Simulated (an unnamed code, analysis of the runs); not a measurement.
# Scatterers in a linear Rh chain, part 3 of 6

Aim: how strongly do single defects scatter electrons in this chain?

unnamed code; DFT PBE, plane waves, PAW; relaxation of a chain's period (the session's first sound run).

So far. Step 3 (The wire at its relaxed period): At the computed energy nearest the Fermi level there are 4 spin-up and 6 spin-down channels, and the thermal average gives 4.74 G₀. The absolute moment is 0.20 μB here against 0.36 μB at the end of the relaxation, so the two runs did not end in the same magnetic state. Step 4 (Relaxation of the scattering region, 14 atoms, defect …): The largest force component on a free atom ends at 0.028 eV/Å, under the limit of 0.03.

## Step 5: Transmission between the leads, 14 atoms, defect SS set into the chain

This step: DFT PBE, plane waves, PAW; transmission of a junction in a chain (unnamed code).

The cell is now read as a scatterer between two semi-infinite leads, named by two sites one period apart. The scattering states in its self-consistent potential are matched to the leads' states at each energy. One point across is taken, as for a wire in vacuum.

Input file input.yaml:

```yaml
crystal:
  lattice:
    - [7.5, 0.0, 0.0]
    - [0.0, 7.5, 0.0]
    - [0.0, 0.0, 30.9812921833]
  atoms:
    - { symbol: Rh, position: [0.5, 0.5, 0.0], spin: 0.36 }
    - { symbol: Rh, position: [0.5, 0.5, 0.072434821], spin: 0.36 }
    - { symbol: Rh, position: [0.5, 0.5, 0.144869642], spin: 0.36 }
    - { symbol: Rh, position: [0.5, 0.5, 0.217304463], spin: 0.36 }
    - { symbol: Rh, position: [0.5804656711, 0.5, 0.2904633582], spin: 0.12 }
    - { symbol: Rh, position: [0.5031092708, 0.5, 0.3622370488], spin: 0.13 }
    - { symbol: Rh, position: [0.539970449, 0.5, 0.4364735905] }
    - { symbol: Rh, position: [0.5466324471, 0.5, 0.6379440448], spin: 0.2 }
    - { symbol: Rh, position: [0.4388383412, 0.5, 0.7100070746], spin: 0.28 }
    - { symbol: Rh, position: [0.5, 0.5, 0.782695537], spin: 0.36 }
    - { symbol: Rh, position: [0.5, 0.5, 0.855130358], spin: 0.36 }
    - { symbol: Rh, position: [0.5, 0.5, 0.927565179], spin: 0.36 }
    - { symbol: S, position: [0.5405733796, 0.5, 0.5075847971] }
    - { symbol: S, position: [0.4553174008, 0.5, 0.5716178864] }
magnetization:
  spin_polarized: true
kpoints:
  mp_grid: { grid: [1, 1, 4] }
scf:
  occupations: { method: fermi_dirac, width: 0.05 }
hamiltonian:
  xc: pbe
output:
  transmission:
    e_range: [-2, 2]
    de: 0.035
    kmesh: [1, 1]
    reduced_basis: true
    leads: [[11, 0]]
  dos: { projected: true, e_range: [-4, 3] }
  write_potential: true
  write_density: true
  volumetric_format: npy
  elf: true
```

The run is started by

```bash
> dft run input.yaml --threads 4 --pin off --max-ram 8192MiB --backend cpu --events-out ev --progress --plain --runs-dir out
```

Numbers of over 12 decimals in the logs are rounded to 6 here.

The program printed:

```text
[...]
Crystal: 14 atoms, lattice volume = 1742.698 Å³
Basis set: ecut = 420 eV, 34111 PW (Γ)
Bands: 132, of which v1, the nominal top of the filled ones, is band 108 counted from 1 (107 counted from 0)
Symmetry: 2 space group operations
[...]
k-points: 3 of 4 (time reversal used)
[...]
Starting moments: Σ|m| = 3.25 μB on 11 of 14 sites
[...]
SCF iter   1: F=—  HF=-78601.035591 eV  |F-HF|=—  |Δ(HF+E_count)|=         —  Δρ=1.72e-2 (↑1.72e-2 ↓1.41e-2)  dr2=9.43e0  dr2_m=2.91e-1  M=4.036 μB ∫|m|=4.127 μB  β_m=0.30  ethr=3.10e-3  ⟨swp⟩=6.0  Hψ=3039  notcnv=0  defer=2
[...]
SCF iter  23: F=-78600.709250 eV  HF=-78600.709250 eV  |F-HF|=4.00e-9  |Δ(HF+E_count)|=   1.98e-9  Δρ=2.51e-7 (↑1.85e-7 ↓2.51e-7)  dr2=4.87e-9  dr2_m=2.23e-10  M=1.624 μB ∫|m|=1.722 μB  ethr=1.87e-12  ⟨swp⟩=3.0  Hψ=1811  notcnv=0
SCF 1 converged in 23 iterations: F = -78600.709250 eV  dr2 = 4.87e-9
[...]
transmission: 78 of 468 steps passed
transmission: 117 of 468 steps passed
[...]
transmission: 468 of 468 steps passed
WARN: The output density's exchange-correlation potential varies sharply where the density is thin. Do not read a vacuum level from v_tot or v_xc, or from such a field of the output density. On a cell that repeats whose density bears no net charge and no dipole along the vacuum's axis use v_es (v_loc + v_h of the components); under efield.dipole_correction with no amplitude use v_es + v_field, which holds any externa [...]
SCF converged after 23 iterations
Magnetization: 1.6244 μB (108.8122 up, 107.1878 down)
Absolute magnetization: 1.7049 μB (∫|ρ↑−ρ↓|, with the PAW one-centre terms)
[...]
Per-site moments (μB) at R_I (Å): [(0.197482, 0.925701), (0.141783, 0.925701), (0.093540, 0.925701), (0.085649, 0.925701), (0.030329, 0.947959), (0.028905, 0.947959), (0.015744, 0.908788), (0.088672, 0.893472), (0.148499, 0.948018), (0.070013, 0.925701), (0.102211, 0.925701), (0.201023, 0.925701), (-0.0050016, 0.859786), (-0.00102251, 0.859786)]
Free energy (F): -78600.709250 eV
[...]
Internal energy: -78600.423326 eV  (E = F + TS)
E sigma→0 (E₀):  -78600.566288 eV
Entropy (-TS):   -0.285923 eV (-20.423 meV/atom)
Fermi energy:    -2.424587 eV
[...]
--- Band table (eV; the first three rows and the last of 6) ---
  k-point 0 ↑: bands = [... 104 lower, -2.6317, -2.6182, -2.5922, -2.5344, -2.4831, -2.4381, -2.2254, -2.1927, ... 20 higher]
  k-point 1 ↑: bands = [... 104 lower, -2.6204, -2.6197, -2.6128, -2.5501, -2.4079, -2.3701, -2.3516, -2.2021, ... 20 higher]
  k-point 2 ↑: bands = [... 104 lower, -2.6767, -2.6213, -2.6178, -2.5253, -2.4438, -2.3295, -2.2721, -2.2461, ... 20 higher]
  k-point 2 ↓: bands = [... 104 lower, -2.5791, -2.4563, -2.4516, -2.4412, -2.3887, -2.2644, -2.1963, -2.1692, ... 20 higher]
--- Transmission ---
  basis      : 497 plane waves across, 39 finite elements along
  points     : 1, standing for a mesh of 1 x 1
[...]
crystal 0  : Rh1, at the sites [11, 0], period 2.2441 Å, over 15.71 Å; its Hamiltonian steps by up to 35.9 meV: too much for a lead, lay more layers or, if its atoms are ordered, name the step of that order
[...]
filled         : 9.0 meV over the level at which it is neutral
    channels       : 4.000000e0 up, 6.000000e0 down
[...]
junction   : crystal 0 to crystal 0, 0.42 to 29.16 Å
    transmission   : 2.480017e0 up, 2.255614e0 down
    error estimate : 4.157807e-4 up, 2.271762e-3 down from the reduction of the transverse basis, at the most 1.388458e-2 at -0.390000 eV
    conductance    : 3.2435e14 S/m² at 300 K (3.2452e14 on every other energy)
    error estimate : 0.1 % from the energy spacing and 0.0 % from band edges of the leads and from resonances (wavevectors taken as independent; lower de), 0.0 % from the reduction of the transverse basis, 5.2 % from the steps of its leads' Hamiltonians or their offsets (lay more layers), 0.5 % from the distance to neutral
    resistance     : 1.4415e-3 Ω µm² beyond half of each lead's own
```

Wall time 2.4 min (4 threads of Intel Xeon Platinum 8259CL at 2.50GHz (Skylake/Cascade Lake), shared host); peak memory 4.2 GiB.

Numbers from this step:

```yaml
energy_at_zero_smearing: -78600.5663 eV
total_moment: 1.624 μB
absolute_moment: 1.705 μB
transmission_at_the_energy_nearest_the_fermi_level_spin_up: 2.480
transmission_at_the_energy_nearest_the_fermi_level_spin_down: 2.256
step_of_the_lead_s_hamiltonian: 35.9 meV
conductance_of_the_junction: 2.355 G₀
```

Table of transmission by energy, zero at the Fermi level:

| energy (eV) | spin up | spin down |
| --- | --- | --- |
| -2.000 | 2.50 | 2.37 |
| -1.790 | 2.75 | 2.70 |
| -1.615 | 2.81 | 2.80 |
| -1.545 | 2.79 | 2.81 |
| -1.405 | 2.71 | 2.77 |
| -1.195 | 2.61 | 2.60 |
| -0.985 | 2.57 | 2.57 |
| -0.880 | 2.68 | 2.61 |
| -0.810 | 2.57 | 2.57 |
| -0.600 | 1.98 | 2.04 |
| -0.390 | 1.46 | 1.43 |
| -0.215 | 2.30 | 1.92 |
| -0.005 | 2.48 | 2.26 |
| 0.100 | 2.34 | 2.55 |
| 0.205 | 2.10 | 2.39 |
| 0.415 | 1.63 | 1.88 |
| 0.590 | 1.59 | 1.74 |
| 0.800 | 1.39 | 1.49 |
| 1.010 | 0.588 | 0.624 |
| 1.185 | 0.499 | 0.516 |
| 1.395 | 0.555 | 0.550 |
| 1.605 | 0.619 | 0.621 |
| 1.815 | 0.698 | 0.698 |

Table of open channels of the lead by energy, zero at the Fermi level:

| energy (eV) | spin up | spin down |
| --- | --- | --- |
| -2.00 | 3 | 3 |
| -1.90 | 3 | 3 |
| -1.79 | 3 | 3 |
| -1.69 | 3 | 3 |
| -1.58 | 3 | 3 |
| -1.48 | 5 | 3 |
| -1.37 | 5 | 3 |
| -1.23 | 5 | 5 |
| -1.12 | 5 | 5 |
| -1.02 | 6 | 5 |
| -0.92 | 6 | 6 |
| -0.81 | 6 | 6 |
| -0.70 | 6 | 6 |
| -0.60 | 6 | 6 |
| -0.49 | 6 | 6 |
| -0.39 | 6 | 6 |
| -0.28 | 6 | 6 |
| -0.18 | 4 | 6 |
| -0.07 | 4 | 6 |
| -0.01 | 4 | 6 |
| 0.07 | 4 | 4 |
| 0.17 | 4 | 4 |
| 0.28 | 4 | 4 |
| 0.38 | 4 | 4 |
| 0.48 | 4 | 4 |
| 0.59 | 4 | 4 |
| 0.69 | 4 | 4 |
| 0.80 | 4 | 4 |
| 0.91 | 4 | 4 |
| 1.01 | 4 | 4 |
| 1.11 | 3 | 4 |
| 1.22 | 3 | 3 |
| 1.36 | 1 | 3 |
| 1.47 | 1 | 1 |
| 1.57 | 1 | 1 |
| 1.68 | 1 | 1 |
| 1.78 | 1 | 1 |
| 1.89 | 1 | 1 |
| 1.99 | 1 | 1 |

Projected DOS an atom over height of the atomic layer and energy from the Fermi level. Layers: Rh Rh Rh Rh Rh Rh Rh S S Rh Rh Rh Rh Rh (hydrogen named only where alone); broadened by a Gaussian of 0.15 eV, since few k-points sample the long cell.

Ten even steps from '0' (0.20 states/eV) to '9' (6.25 states/eV), each cell a mean:
```
11100000000001
33210000000123
22221121111122
01222221122221
11222220022211
33233430034222
55653660055456
55664690067556
55467480087655
65567750076755
65666630044665
44433210022344
11112110022112
00011110021000
00011010021000
01011011012010
01011110012010
10110220011101
10112310002101
01211211101111
12210113300221
53210102200234
```
Columns: height of the atomic layer (Å) from 0 to 28.7 (not evenly spaced); rows upwards: energy from the Fermi level (eV) from -3.98 to 1.47.

Site moment by atom:

| atom | site moment (μB) |
| --- | --- |
| Rh1 | 0.197 |
| Rh2 | 0.142 |
| Rh3 | 0.094 |
| Rh4 | 0.086 |
| Rh5 | 0.030 |
| Rh6 | 0.029 |
| Rh7 | 0.016 |
| Rh8 | 0.089 |
| Rh9 | 0.148 |
| Rh10 | 0.070 |
| Rh11 | 0.102 |
| Rh12 | 0.201 |
| S13 | -0.005 |
| S14 | -0.001 |

Spin density in the ca plane at fractional y = 0.500, with atoms of Rh and S within 0.2 Å of it.

Values in units of 1e-2 e/Å³, 11 rows by 16 columns, each cell a mean:
```
 0.0  0.0  0.0  0.0  0.0  0.0  0.0  0.0  0.0  0.0  0.0  0.0  0.0  0.0  0.0  0.0
 0.0  0.0  0.0  0.0  0.0  0.0  0.0  0.0  0.0  0.0  0.0  0.0  0.0  0.0  0.0  0.0
 0.0  0.0  0.0  0.0  0.0  0.0  0.0  0.0  0.0  0.0  0.0  0.0  0.2  0.2  0.1  0.0
 0.2  0.1  0.6  0.0 -0.1  0.1 -0.1 -0.2  0.0  0.0  0.0  0.0  0.7  1.1  0.1  0.1
 1.9  0.0  0.1  0.0 -0.6  0.8  1.6 -0.1  0.0  0.0  0.0 -0.1  2.1  4.0  0.3  0.7
 4.5  0.2  0.6  0.1  1.1  0.3 -0.2  1.1 -0.1  0.0  0.0 -0.1  0.7  3.2  0.9  6.1
 1.4  0.1  0.0  0.1  0.4 -0.3  0.0 -0.1  0.0  0.1  0.0 -0.1  0.0  0.6  1.5  6.4
 0.2  0.1  0.0  0.0  0.1  0.0  0.0  0.0  0.0  0.0  0.0  0.0  0.0  0.1  0.1  0.8
 0.0  0.0  0.0  0.0  0.0  0.0  0.0  0.0  0.0  0.0  0.0  0.0  0.0  0.0  0.0  0.1
 0.0  0.0  0.0  0.0  0.0  0.0  0.0  0.0  0.0  0.0  0.0  0.0  0.0  0.0  0.0  0.0
 0.0  0.0  0.0  0.0  0.0  0.0  0.0  0.0  0.0  0.0  0.0  0.0  0.0  0.0  0.0  0.0
```
Columns run along c (16.0 Å, from fractional 0.21 to 0.73 of the cell), rows up along a (7.5 Å). Atoms in or near the plane, at fractional coordinates: Rh at (0.22, 0.50), Rh at (0.29, 0.58), Rh at (0.36, 0.50), Rh at (0.44, 0.54), Rh at (0.64, 0.55), Rh at (0.71, 0.44), S at (0.51, 0.54), S at (0.57, 0.46).

Electrostatic potential energy in the ca plane at fractional y = 0.500, with atoms of Rh and S within 0.2 Å of it. With pseudopotentials it is smooth inside the atoms' cores, unlike the true potential.

Values in eV, 11 rows by 16 columns, each cell a mean:
```
  3   3   3   3   3   3   3   3   3   3   3   3   3   3   3   3
  3   2   2   2   3   3   3   3   3   3   3   3   2   2   3   3
  2   1  -2   1   2   2   1   1   2   2   3   3   1   0   2   3
 -3  -9 -45  -9  -3  -1 -10 -12  -4  -9   1   1  -7 -19  -1   2
-48 -25 -82 -26 -51 -24 -53 -57 -24 -35  -9 -12 -36 -73 -10 -12
-75 -15 -41 -16 -76 -40 -47 -51 -20 -34 -26 -35 -30 -60 -21 -71
-29  -2  -1  -2 -28 -12  -6  -6  -1  -5 -19 -32  -5  -7 -18 -73
  0   2   3   2   0   1   2   2   3   2   0  -3   2   2  -2 -14
  2   3   3   3   2   3   3   3   3   3   3   3   3   3   2   1
  3   3   3   3   3   3   3   3   3   3   3   3   3   3   3   3
  3   3   3   3   3   3   3   3   3   3   3   3   3   3   3   3
```
Columns run along c (16.0 Å, from fractional 0.21 to 0.73 of the cell; values clipped at the 3rd and 97th percentile), rows up along a (7.5 Å). Atoms in or near the plane, at fractional coordinates: Rh at (0.22, 0.50), Rh at (0.29, 0.58), Rh at (0.36, 0.50), Rh at (0.44, 0.54), Rh at (0.64, 0.55), Rh at (0.71, 0.44), S at (0.51, 0.54), S at (0.57, 0.46).

ELF in the ca plane at fractional y = 0.500, with atoms of Rh and S within 0.2 Å of it. It is the smooth field of the valence electrons, not physical close to the nuclei.

Ten even steps from '0' (0.00) to '9' (0.90), each cell a mean:
```
00000000000000000000000000000000000000000000
00000000000000000000000000000000000000000000
00000011000011000000000000000000000000000000
11101111111111110000000123210000000000000000
11111122111222211111111356531000001111000111
22221233212222221122112588862011111221111222
22222576422222232244323799973234312444212222
54323788632355332477634888885577524777412322
77434788633677633688844731487789835888523343
88633577533788733688744841488756845788524676
88523344333688632467524898878501764566325788
66322222222466422234324898757755763333324788
33212222222233222222113576437999852222223677
21111111111121111111111332126999842112211344
11111111111111111110000110014788521011111222
11000000001111110000000000002455310000011111
00000000000010000000000000000222100000001111
00000000000000000000000000000000000000000111
00000000000000000000000000000000000000000000
00000000000000000000000000000000000000000000
```
Columns run along c (16.0 Å, from fractional 0.21 to 0.73 of the cell), rows up along a (7.5 Å). Atoms in or near the plane, at fractional coordinates: Rh at (0.22, 0.50), Rh at (0.29, 0.58), Rh at (0.36, 0.50), Rh at (0.44, 0.54), Rh at (0.64, 0.55), Rh at (0.71, 0.44), S at (0.51, 0.54), S at (0.57, 0.46).

By hand: the program gives 3.2435 × 10^14 S/m² over the cell's cross-section of 56.25 Å² = 5.625 × 10^-19 m², so one cell conducts 1.824 × 10^-4 S. Divided by G0 = 2e²/h = 7.748 × 10^-5 S this is 2.35 G0, a resistance of 5.48 kΩ.

The conductance is 2.35 G₀, with 4 spin-up and 6 spin-down channels open in the lead. The lead's Hamiltonian steps by 35.9 meV, which the program calls too much for a lead. The largest term of the program's error estimate is 5 %.

## Step 6: Conductance and thermopower from T(E), 14 atoms

This step: Landauer integrals over the computed T(E), interpolated linearly between its energies (analysis of the runs above).

Conductance and thermopower are moments of T(E) over the thermal window; sliding the window along E stands for a gate that leaves T(E) rigid.

Numbers from this step:

* conductance at 300 K, interpolated from T(E): 2.349 G₀
* thermopower at 300 K: -3.864 μV/K
* Lorenz number over L0: 0.9774
* spin polarisation of the transmission: 4.723 %

T(E) held rigid; rough near sharp steps of T(E). Table of conductance at 300 K by shift of the leads' level:

| shift of the leads' level (eV) | conductance at 300 K (G₀) |
| --- | --- |
| -1.6 | 2.80 |
| -1.4 | 2.73 |
| -1.2 | 2.59 |
| -1.0 | 2.56 |
| -0.8 | 2.51 |
| -0.6 | 2.03 |
| -0.4 | 1.62 |
| -0.2 | 1.94 |
| 0.0 | 2.35 |
| 0.2 | 2.25 |
| 0.4 | 1.80 |
| 0.6 | 1.63 |
| 0.8 | 1.38 |
| 1.0 | 0.655 |
| 1.2 | 0.512 |
| 1.4 | 0.555 |
| 1.6 | 0.619 |

T(E) held rigid; rough near sharp steps of T(E). Thermopower at 300 K against shift of the leads' level:

shift of the leads' level (eV), thermopower at 300 K (μV/K) and a bar from the least value:
```
    -1.65       -0.6 ########
    -1.55        0.4 #########
    -1.40        2.0 ##########
    -1.30        2.2 ##########
    -1.20        1.4 ##########
    -1.10        0.9 #########
    -0.95       -1.3 ########
    -0.85        2.6 ###########
    -0.75        8.7 ###############
    -0.65        7.2 ##############
    -0.50        7.2 ##############
    -0.40       10.1 ################
    -0.30      -13.5 
    -0.15       -7.8 ####
    -0.05       -6.9 ####
     0.05       -2.0 ########
     0.15        4.9 ############
     0.30        8.9 ###############
     0.40        6.3 #############
     0.50        2.3 ##########
     0.65        7.0 ##############
     0.75        5.0 ############
     0.85       22.6 ########################
     0.95       32.0 ##############################
     1.10        8.1 ##############
     1.20       -0.2 #########
     1.30       -3.4 #######
     1.40       -3.9 ######
     1.55       -4.0 ######
     1.65       -4.1 ######
```

The two levels move by half the bias each and T(E) is held rigid. Table of current from the zero-bias T(E) by bias:

| bias (V) | current from the zero-bias T(E) (μA) |
| --- | --- |
| 0.000 | 0 |
| 0.100 | 18.2 |
| 0.200 | 36.0 |
| 0.300 | 53.2 |
| 0.400 | 69.7 |
| 0.500 | 85.6 |
| 0.600 | 101 |
| 0.700 | 114 |
| 0.800 | 128 |
| 0.900 | 141 |
| 1.000 | 155 |
| 1.100 | 169 |
| 1.200 | 183 |
| 1.300 | 197 |
| 1.400 | 211 |
| 1.500 | 226 |
| 1.600 | 241 |
| 1.700 | 256 |
| 1.800 | 270 |
| 1.900 | 284 |
| 2.000 | 297 |

By hand, Mott's formula: S = −(π²k²T/3e) d ln T/dE, and π²k²T/3e = 7.33 μV/K × eV at 300 K. The computed T is 4.47 at -0.075 eV and 4.91 at +0.065 eV (both spins added), so d ln T/dE ≈ 0.670 per eV and S ≈ -4.91 μV/K, against -3.86 from the integrals.

The thermopower is -3.86 μV/K. The Lorenz ratio is 0.98, where the Wiedemann-Franz law gives 1. Moving the level by up to 0.1 eV either way gives -9.9 to 1.5 μV/K.

(Continued in part 4 of 6.)

[Logs are printed without paths, hosts, clocks, repeated set-up lines and the standing remarks that a program may print on its own settings, such as how far it seeks lower states.]

[Hosts, paths, dates, database ids (printed as entryN), source tags and the programs' standing remarks are cut or masked in the printed files.]
